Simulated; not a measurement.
# 3-layer 2H-WSSe (2H stacking) in a perpendicular field

What dipole does a perpendicular field induce in the 3-layer 2H-WSSe (2H stacking), and does the gap follow? A positive field points along +c.

Method: plane-wave DFT, PBE-D3(BJ), built-in PAW.

## Step 1: The structure

The cell holds 9 atoms: 3 Se, 3 W and 3 S. Its edges and angles: a = 3.250 Å, b = 3.250 Å, c = 64.814 Å, α = 90.0°, β = 90.0°, γ = 120.0°. Regions: layer 1: 2H-WSSe, 3 atoms (1 Se, 1 W and 1 S); layer 2: 2H-WSSe, 3 atoms (1 Se, 1 W and 1 S); layer 3: 2H-WSSe, 3 atoms (1 Se, 1 W and 1 S). Vacuum lies along c.

Structure file:

```cif
data_structure
_symmetry_space_group_name_H-M 'P 1'
_symmetry_Int_Tables_number 1
_cell_length_a 3.2500
_cell_length_b 3.2500
_cell_length_c 64.8144
_cell_angle_alpha 90.000
_cell_angle_beta 90.000
_cell_angle_gamma 120.000
_cell_volume 592.88
loop_
_atom_site_label
_atom_site_type_symbol
_atom_site_fract_x
_atom_site_fract_y
_atom_site_fract_z
_atom_site_occupancy
Se1 Se 0.33333 0.66667 0.36952 1
W2 W 0.00000 0.00000 0.39900 1
S3 S 0.33333 0.66667 0.42513 1
Se4 Se 0.00000 0.00000 0.47219 1
W5 W 0.33333 0.66667 0.50167 1
S6 S 0.00000 0.00000 0.52781 1
Se7 Se 0.33333 0.66667 0.57487 1
W8 W 0.00000 0.00000 0.60435 1
S9 S 0.33333 0.66667 0.63048 1
```

## Step 2: Relaxing the slab

The starting cell is a guess, so the in-plane lattice and the atoms are relaxed first, with the slab cut off from its images along the normal.

Input file input.yaml:

```yaml
crystal:
  lattice:
    - [3.25, 0.0, 0.0]
    - [-1.625, 2.8145825623, 0.0]
    - [0.0, 0.0, 64.8144384241]
  atoms:
    - { symbol: Se, position: [0.3333333333, 0.6666666667, 0.3695164316] }
    - { symbol: W, position: [0.0, 0.0, 0.3989962817] }
    - { symbol: S, position: [0.3333333333, 0.6666666667, 0.4251338664] }
    - { symbol: Se, position: [0.0, 0.0, 0.4721912825] }
    - { symbol: W, position: [0.3333333333, 0.6666666667, 0.5016711327] }
    - { symbol: S, position: [0.0, 0.0, 0.5278087175] }
    - { symbol: Se, position: [0.3333333333, 0.6666666667, 0.5748661336] }
    - { symbol: W, position: [0.0, 0.0, 0.6043459838] }
    - { symbol: S, position: [0.3333333333, 0.6666666667, 0.6304835684] }
  periodic: [true, true, false]
kpoints:
  mp_grid: { grid: [12, 12, 1] }
hamiltonian:
  xc: pbe
  dispersion: d3bj
scf:
  occupations: { method: fermi_dirac, width: 0.05 }
  convergence: { dr2_threshold: 1.0e-09 }
relax:
  f_tol: 0.004
  max_steps: 90
  cell: {}
output:
  write_potential: true
  write_density: true
  volumetric_format: npy
```

On the command line:

```sh
> dft run input.yaml --threads 4 --pin off --max-ram 8192MiB --backend cpu --events-out ev --progress --plain --runs-dir out
```

Numbers of over 12 decimals in the logs are rounded to 6 here.

The log of the run:

```text
Warning: relax.cell: scf.convergence.dr2_threshold = 1e-9 eV is looser than the 1.24242981406e-10 eV advised for a relaxation that steers and ends on the stress (1e-10 eV for each atom of the cell: 9, times the square of relax.cell.stress_2d_tol = 0.05 N/m over 26.9 Å (the atoms' height at the walk's start and 5 Å past either face), 1.858e-2 GPa, over a crystal's default 0.05). What an SCF threshold leaves in a stress goes as its square root, and in the free energy as the threshold itself, and one threshold admits the most on a small cell: [figures from the program's tests cut] Set scf.convergence.dr2_threshold to 1.24242981406e-10 eV or tighter. [rest of the remark cut]
Engine: dft, x86_64-unknown-linux-gnu
Pseudopotentials: kind: paw
Pseudopotential: Se, paw, valence charge 16, recommended cutoff 420 eV (normal), Se.paw
Pseudopotential: W, paw, valence charge 14, recommended cutoff 420 eV (normal), W.paw
Pseudopotential: S, paw, valence charge 6, recommended cutoff 420 eV (normal), S.paw
Functional definition: PBE
  parameter kappa = 0.804
  parameter beta = 0.066725
  exchange = pbe_x(kappa = kappa, mu = beta*pi^2/3)
  correlation = pbe_c(beta = beta)
Crystal: 9 atoms, lattice volume = 592.883 Å³
Basis set: ecut = 420 eV, 11809 PW (Γ), exchange–correlation on 48×48×900 points (8 copies of the dense FFT grid, shifted against one another)
Bands: 65, of which v1, the nominal top of the filled ones, is band 54 counted from 1 (53 counted from 0)
Symmetry: 6 space group operations
Space group: P3m1 (ITA 156), of the structure as read, at distance tolerance 8.4e-5 Å
k-points: 19 of 144 (time reversal used)
Non-local potential: Se, projectors of the file, l = 0: 2, l = 1: 2, l = 2: 3, l = 3: 1
Non-local potential: W, projectors of the file, l = 0: 3, l = 1: 2, l = 2: 2, l = 3: 1
Non-local potential: S, projectors of the file, l = 0: 2, l = 1: 2, l = 2: 2
PAW form: soft (Blöchl's): semilocal exchange-correlation on the pseudo side does not see the compensation charge
PAW one-centre angular grid: Se, 590 points (default); XC on 64 Gauss nodes
PAW one-centre angular grid: W, 590 points (default); XC on 64 Gauss nodes
PAW one-centre angular grid: S, 110 points (default); XC on 64 Gauss nodes
Initial density: superposition of atomic densities (neutral atoms: chi_scale 0, normalization atom), corrected by the library's trained network
Initial wavefunctions: pseudopotential atomic-orbital guess
Functional: x = pbe(κ = 0.804, μ = 0.219515), c = pbe(β = 0.066725)
SCF iter   1: F=—  HF=-50275.962346 eV  |F-HF|=—  |Δ(HF+E_count)|=         —  Δρ=3.30e-3  dr2=2.61e-1  ethr=1.77e-3  ⟨swp⟩=11.1  Hψ=6530  notcnv=0
preconditioner: auto → Resta (q_TF=auto, 2.054 Å⁻¹)  ε∞=3.1  [insulator: Δε(μ)=0.520 eV  Ē_g=7.659 eV  σ=0.050 eV  W_gap=0.99  n_scr=42 (ndim 8)  ℏωp=11.2 eV  f_vac=0.684  D(μ)=0.01/eV (n_scr^D=0)  ε∞_Penn≈3.1  vacuum switching on, ρ_ref=4.3e-3 e/Å³]
SCF iter   2: F=—  HF=-50275.984701 eV  |F-HF|=—  |Δ(HF+E_count)|=   2.24e-2  Δρ=3.02e-3  dr2=5.35e-1  ethr=2.42e-4  ⟨swp⟩=4.2  Hψ=2421  notcnv=0  defer=57
SCF iter   3: F=—  HF=-50275.950108 eV  |F-HF|=—  |Δ(HF+E_count)|=   3.46e-2  Δρ=1.49e-3  dr2=1.21e-2  ethr=2.42e-4  ⟨swp⟩=3.9  Hψ=2249  notcnv=0  defer=49
SCF iter   4: F=—  HF=-50275.955428 eV  |F-HF|=—  |Δ(HF+E_count)|=   5.32e-3  Δρ=7.20e-4  dr2=2.19e-2  ethr=1.12e-5  ⟨swp⟩=3.5  Hψ=2686  notcnv=0  defer=34
SCF iter   5: F=—  HF=-50275.955644 eV  |F-HF|=—  |Δ(HF+E_count)|=   2.16e-4  Δρ=3.41e-4  dr2=3.52e-2  ethr=1.12e-5  ⟨swp⟩=2.6  Hψ=1606  notcnv=0  defer=34
SCF iter   6: F=—  HF=-50275.955127 eV  |F-HF|=—  |Δ(HF+E_count)|=   5.16e-4  Δρ=2.54e-4  dr2=5.20e-3  ethr=1.12e-5  ⟨swp⟩=2.7  Hψ=1622  notcnv=0  defer=33
SCF iter   7: F=—  HF=-50275.955103 eV  |F-HF|=—  |Δ(HF+E_count)|=   2.48e-5  Δρ=1.48e-4  dr2=4.01e-3  ethr=4.81e-6  ⟨swp⟩=1.9  Hψ=1646  notcnv=0  defer=30
SCF iter   8: F=—  HF=-50275.954950 eV  |F-HF|=—  |Δ(HF+E_count)|=   1.52e-4  Δρ=5.85e-5  dr2=1.09e-3  ethr=3.72e-6  ⟨swp⟩=1.6  Hψ=1270  notcnv=0  defer=30
SCF iter   9: F=—  HF=-50275.954909 eV  |F-HF|=—  |Δ(HF+E_count)|=   4.10e-5  Δρ=3.01e-5  dr2=7.16e-6  ethr=1.01e-6  ⟨swp⟩=2.1  Hψ=1453  notcnv=0  defer=30
SCF iter  10: F=—  HF=-50275.954675 eV  |F-HF|=—  |Δ(HF+E_count)|=   2.34e-4  Δρ=1.94e-5  dr2=6.85e-5  ethr=6.63e-9  ⟨swp⟩=3.5  Hψ=2756  notcnv=0  defer=30
SCF iter  11: F=—  HF=-50275.954673 eV  |F-HF|=—  |Δ(HF+E_count)|=   2.03e-6  Δρ=1.52e-5  dr2=9.74e-6  ethr=6.63e-9  ⟨swp⟩=2.9  Hψ=1970  notcnv=0  defer=30
SCF iter  12: F=—  HF=-50275.954673 eV  |F-HF|=—  |Δ(HF+E_count)|=   5.84e-7  Δρ=4.23e-6  dr2=9.15e-7  ethr=6.63e-9  ⟨swp⟩=2.7  Hψ=1696  notcnv=0  defer=30
SCF iter  13: F=—  HF=-50275.954673 eV  |F-HF|=—  |Δ(HF+E_count)|=   9.61e-8  Δρ=2.15e-6  dr2=1.70e-7  ethr=8.47e-10  ⟨swp⟩=3.0  Hψ=1910  notcnv=0  defer=30
SCF iter  14: F=—  HF=-50275.954673 eV  |F-HF|=—  |Δ(HF+E_count)|=   2.18e-8  Δρ=1.11e-6  dr2=7.48e-8  ethr=1.58e-10  ⟨swp⟩=2.9  Hψ=1759  notcnv=0  defer=30
SCF iter  15: F=—  HF=-50275.954673 eV  |F-HF|=—  |Δ(HF+E_count)|=   1.18e-8  Δρ=7.12e-7  dr2=1.55e-8  ethr=6.92e-11  ⟨swp⟩=2.5  Hψ=1555  notcnv=0  defer=30
SCF iter  16: F=—  HF=-50275.954673 eV  |F-HF|=—  |Δ(HF+E_count)|=   4.84e-9  Δρ=4.22e-7  dr2=6.19e-9  ethr=1.44e-11  ⟨swp⟩=2.3  Hψ=1805  notcnv=0  defer=30
SCF iter  17: F=—  HF=-50275.954673 eV  |F-HF|=—  |Δ(HF+E_count)|=   1.63e-9  Δρ=2.35e-7  dr2=1.20e-9  ethr=5.74e-12  ⟨swp⟩=2.8  Hψ=1832  notcnv=0  defer=30
SCF iter  18: F=-50275.954673 eV  HF=-50275.954673 eV  |F-HF|=1.75e-9  |Δ(HF+E_count)|=  7.28e-12  Δρ=9.53e-8  dr2=2.05e-10  ethr=1.00e-12  ⟨swp⟩=11.4  Hψ=8644  notcnv=0
SCF 1 converged in 18 iterations: F = -50275.954673 eV  dr2 = 2.05e-10
  greatest PAW one-centre occupation: 1.000 electrons in one spin orbital (limit 2), on the Se atom at site 6 (counted from 0), in its partial waves of l = 2
relax step   1: F+E_penalty+E_count = -50275.95467271 eV  Δ(F+E_penalty+E_count) = +0.000e0 eV  max|allowed force component| = 2.695e0 eV/Å  Δτ_max = 0.0000 Å  P = -20.223 N/m  Ω = 592.883 Å³  fix = [c, alpha, beta]  reactions: c -0.000 N/m  (18 SCF iters, accepted)
Crystal: 9 atoms, lattice volume = 582.062 Å³
Basis set: ecut = 420 eV, 11569 PW (Γ), exchange–correlation on 48×48×900 points (8 copies of the dense FFT grid, shifted against one another)
Initial density: handed on by an earlier stage of this run
Initial wavefunctions: those handed on with the density
iter 1 solved again at ethr=7.28e-4 eV; its pass at ethr=3.10e-3 eV (dr2=7.86e-1 eV) is discarded
[...]
SCF 3 converged in 19 iterations: F = -50277.548087 eV  dr2 = 1.07e-10
relax step   3: F+E_penalty+E_count = -50277.54808713 eV  Δ(F+E_penalty+E_count) = -8.232e-2 eV  max|allowed force component| = 1.102e-1 eV/Å  Δτ_max = 0.1941 Å  P = -0.277 N/m  Ω = 579.853 Å³  energy of the carried Pulay correction = +5.713e-4 eV  fix = [c, alpha, beta]  reactions: c -0.000 N/m  (19 SCF iters, accepted)
[...]
relax step   4: F+E_penalty+E_count = -50277.57393338 eV  Δ(F+E_penalty+E_count) = -2.585e-2 eV  max|allowed force component| = 7.896e-2 eV/Å  Δτ_max = 0.1920 Å  P = +0.259 N/m  Ω = 580.173 Å³  energy of the carried Pulay correction = +5.571e-4 eV  fix = [c, alpha, beta]  reactions: c +0.000 N/m  (18 SCF iters, accepted)
[...]
relax step   5: F+E_penalty+E_count = -50277.57542681 eV  Δ(F+E_penalty+E_count) = -1.493e-3 eV  max|allowed force component| = 2.355e-2 eV/Å  Δτ_max = 0.0842 Å  P = -0.165 N/m  Ω = 581.266 Å³  energy of the carried Pulay correction = +5.087e-4 eV  fix = [c, alpha, beta]  reactions: c -0.000 N/m  (16 SCF iters, accepted)
[...]
relax step   6: F+E_penalty+E_count = -50277.57563223 eV  Δ(F+E_penalty+E_count) = -2.054e-4 eV  max|allowed force component| = 5.412e-2 eV/Å  Δτ_max = 0.0317 Å  P = +0.197 N/m  Ω = 581.082 Å³  energy of the carried Pulay correction = +5.168e-4 eV  fix = [c, alpha, beta]  reactions: c +0.000 N/m  (15 SCF iters, accepted)
[...]
relax step   7: F+E_penalty+E_count = -50277.57591540 eV  Δ(F+E_penalty+E_count) = -2.832e-4 eV  max|allowed force component| = 3.044e-3 eV/Å  Δτ_max = 0.0038 Å  P = +0.016 N/m  Ω = 580.893 Å³  energy of the carried Pulay correction = +5.252e-4 eV  fix = [c, alpha, beta]  reactions: c +0.000 N/m  (12 SCF iters, accepted)
Initial wavefunctions: pseudopotential atomic-orbital guess (no wavefunctions were taken with the density)
iter 1 solved again at ethr=1.87e-7 eV; its pass at ethr=3.10e-3 eV (dr2=2.02e-4 eV) is discarded
SCF iter   1: F=—  HF=-50277.575500 eV  |F-HF|=—  |Δ(HF+E_count)|=         —  Δρ=1.80e-5  dr2=2.72e-7  ethr=1.87e-7  ⟨swp⟩=6.9  Hψ=13169  notcnv=0
preconditioner: auto → LDOS  [insulator: Δε(μ)=0.386 eV  Ē_g=8.422 eV  σ=0.050 eV  W_gap=0.95  n_scr=42 (ndim 8)  ℏωp=11.3 eV  f_vac=0.703  D(μ)=0.04/eV (n_scr^D=2)  ε∞_Penn≈2.8  β→1.0]
SCF iter   2: F=—  HF=-50277.575298 eV  |F-HF|=—  |Δ(HF+E_count)|=   2.01e-4  Δρ=2.08e-6  dr2=2.97e-8  ethr=2.52e-10  ⟨swp⟩=4.9  Hψ=3930  notcnv=0
SCF iter   3: F=—  HF=-50277.575298 eV  |F-HF|=—  |Δ(HF+E_count)|=   7.96e-9  Δρ=1.53e-6  dr2=6.32e-8  ethr=2.75e-11  ⟨swp⟩=3.3  Hψ=2825  notcnv=0
SCF iter   4: F=—  HF=-50277.575298 eV  |F-HF|=—  |Δ(HF+E_count)|=   8.80e-9  Δρ=9.79e-7  dr2=1.75e-8  ethr=2.75e-11  ⟨swp⟩=3.1  Hψ=2297  notcnv=0
SCF iter   5: F=—  HF=-50277.575298 eV  |F-HF|=—  |Δ(HF+E_count)|=   2.46e-9  Δρ=3.25e-7  dr2=1.49e-9  ethr=1.62e-11  ⟨swp⟩=2.7  Hψ=2192  notcnv=0
SCF iter   6: F=-50277.575298 eV  HF=-50277.575298 eV  |F-HF|=3.49e-10  |Δ(HF+E_count)|=  6.55e-10  Δρ=1.17e-7  dr2=2.95e-10  ethr=1.00e-12  ⟨swp⟩=18.0  Hψ=10863  notcnv=0
SCF 8 converged in 6 iterations: F = -50277.575298 eV  dr2 = 2.95e-10
relax step   8: F+E_penalty+E_count = -50277.57529826 eV  Δ(F+E_penalty+E_count) = +6.171e-4 eV  max|allowed force component| = 2.968e-3 eV/Å  Δτ_max = 0.0000 Å  P = +0.024 N/m  Ω = 580.893 Å³  fix = [c, alpha, beta]  reactions: c +0.000 N/m  stress off target by 2.39e-2 N/m on what of the cell is left free  SCF on the basis re-selected at this cell (its energy is not comparable with the rows above)  (6 SCF iters)
basis re-selected at this cell: Δ(F+E_penalty+E_count) = +6.171e-4 eV, ΔP = +0.008 N/m vs the last step (what re-selecting the basis moved, of the pressure what is left beyond the Pulay correction that the steps carried, after the strain that the cell walked since its last selection, with what the two solves' SCF thresholds leave and, on support functions, any second-order correction that the steps lacked; it is no m [...]
WARN: The output density's exchange-correlation potential varies sharply where the density is thin. Do not read a vacuum level from v_tot or v_xc, or from such a field of the output density. On a cell that repeats whose density bears no net charge and no dipole along the vacuum's axis use v_es (v_loc + v_h of the components); under efield.dipole_correction with no amplitude use v_es + v_field, which holds any externa [...]
SCF converged after 6 iterations
Free energy (F): -50277.575298 eV
Harris-Foulkes:  -50277.575298 eV  (|F-HF|=3.49e-10)
Internal energy: -50277.574730 eV  (E = F + TS)
E sigma→0 (E₀):  -50277.575014 eV
Entropy (-TS):   -0.000568 eV (-0.063 meV/atom)
Fermi energy:    -4.513855 eV
--- Per-component energies (eV) ---
  E_band       = -3427.373764
  E_kinetic    = 2034.933157
  E_local      = -1205942.794658  (includes V_loc(G=0)·N_el)
  E_nonlocal   = -1699.059311
  E_hartree    = 601596.118160
  E_xc         = -1408.597729
  E_vxc        = -1278.492712  (∫ρ·V_xc dr)
  E_paw        = -33222.813823  (= ΣΔE_a)
  E_vpaw       = 265.801839  (= ΣTr[D̂ρ^β])
  E_aug_tail   = -0.001985  (compensation charges beyond the density's cutoff)
  E_ewald      = 588368.329082
  E_disp       = -3.687623  (pairwise vdW)
  E_smearing   = -0.000568  (= −TS)
  E_closure    = -0.000000  (closes the sum)
  Σ components = -50277.575298   (vs F -50277.575298, Δ=0.00e0)
--- Forces (eV/Å), atoms counted from 1 ---
  atom   1  Se     0.00000000    -0.00000000     0.00223417
  atom   2  W     -0.00000000     0.00000000     0.00049210
  atom   3  S      0.00000000    -0.00000000    -0.00187400
  atom   4  Se    -0.00000000     0.00000000     0.00209548
  atom   5  W      0.00000000    -0.00000000     0.00039677
  atom   6  S     -0.00000000     0.00000000    -0.00296703
  atom   7  Se     0.00000000    -0.00000000     0.00185695
  atom   8  W     -0.00000000     0.00000000    -0.00025392
  atom   9  S      0.00000000    -0.00000000    -0.00197574
  max |Σ_I F_I| component: 4.77e-6 eV/Å
--- 2D stress c σ (N/m, compression-positive) ---
        0.023877       0.000000      -0.000000
        0.000000       0.023877      -0.000000
       -0.000000      -0.000000       0.000000
  P = ½ c Tr σ = 0.0239 N/m
--- Band table (eV; the first three rows and the last of 19) ---
  k-point 0: bands = [... 50 lower, -5.9749, -5.7859, -5.2478, -4.6694, -3.0694, -3.0694, -2.8042, -2.8042, ... 7 higher]
  k-point 1: bands = [... 50 lower, -6.1233, -5.7756, -5.3141, -4.8039, -3.2309, -3.1245, -3.0303, -2.7757, ... 7 higher]
  k-point 2: bands = [... 50 lower, -6.3685, -6.1082, -5.6487, -5.1535, -3.7988, -3.2700, -3.2561, -2.8626, ... 7 higher]
  k-point 18: bands = [... 50 lower, -7.1356, -6.0404, -5.4322, -4.7787, -4.1977, -3.5791, -3.1494, -2.9342, ... 7 higher]
  the weakly bound empty levels are not read free of the cell's end (no_gap_told)
--- Relaxed structure (7 steps of the walk, 7 accepted, 1 SCFs on fresh bases) ---
  F+E_penalty+E_count = -50277.57529826 eV   max|allowed force component| = 2.968e-3 eV/Å   (the final SCF, on the basis selected at the relaxed cell)
  cell:  # Å, volume = 580.8929 Å³
    - [3.216969, -2.4448060241098715e-18, 0]
    - [-1.608484, 2.785977, 0]
    - [0, 0, 64.8144384241]
  atoms:
    - { symbol: Se, position: [0.333333, 0.666667, 0.378688] }
    - { symbol: W, position: [-9.178955832061473e-18, -2.17018904013385e-17, 0.405215] }
    - { symbol: S, position: [0.333333, 0.666667, 0.429007] }
    - { symbol: Se, position: [-4.101638386874144e-18, -2.17018904013385e-17, 0.474970] }
    - { symbol: W, position: [0.333333, 0.666667, 0.501469] }
    - { symbol: S, position: [3.774629423958137e-18, -2.17018904013385e-17, 0.525252] }
    - { symbol: Se, position: [0.333333, 0.666667, 0.571190] }
    - { symbol: W, position: [9.806510055249284e-18, -2.17018904013385e-17, 0.597702] }
    - { symbol: S, position: [0.333333, 0.666667, 0.621521] }
```

The job ended after 7.9 min (4 threads of Intel Xeon at 2.50GHz (Skylake/Cascade Lake), shared host; peak memory 1.6 GiB; 27 min of CPU time).

The steps of the relaxation:

```
step  energy less that of the first step (eV)  largest force component (eV/Å)  volume (Å³)
   1                                   0.0000                          2.6954       592.88
   2                                  -1.5111                          0.9623       582.06
   3                                  -1.5934                          0.1102       579.85
   4                                  -1.6193                          0.0790       580.17
   5                                  -1.6208                          0.0235       581.27
   6                                  -1.6210                          0.0541       581.08
   7                                  -1.6212                          0.0030       580.89
  8*                                  -1.6206                          0.0030       580.89
```

Relaxation steps marked * repeat the geometry before them on a plane-wave basis chosen anew for their cell, so energy and pressure can jump there.

Forces are held to the 6 operations that the run works with; a distortion that breaks them can't arise in this run.

```
cell as run  before  after  change
      a (Å)   3.250  3.217  -1.0 %
      b (Å)   3.250  3.217  -1.0 %
```

The atoms that moved most (Å, along periodic axes as changes of fractional coordinates times the final cell, across vacuum about the mean position):

```
atom     dx     dy      dz  length
 Se1  0.000  0.000   0.594   0.594
  S9  0.000  0.000  -0.581   0.581
  W8  0.000  0.000  -0.431   0.431
  W2  0.000  0.000   0.403   0.403
  S3  0.000  0.000   0.251   0.251
 Se7  0.000  0.000  -0.238   0.238
 Se4  0.000  0.000   0.180   0.180
  S6  0.000  0.000  -0.166   0.166
```

Numbers from this step:

| Property | Result |
| --- | --- |
| energy at zero smearing | -50277.5750 eV |

The lattice constant a goes from 3.250 to 3.217 Å.

(Continued in part 2 of 3.)

[Logs are printed without paths, hosts, clocks, repeated set-up lines and the standing remarks that a program may print on its own settings, such as how far it seeks lower states.]

[Hosts, paths, dates, database ids (printed as entryN), source tags and the programs' standing remarks are cut or masked in the printed files.]

[Maps of the electrostatic potential energy from the program leave out the sawtooth potential of an applied field or a dipole correction, so their vacuum need not be flat; planar profiles and work functions include it.]
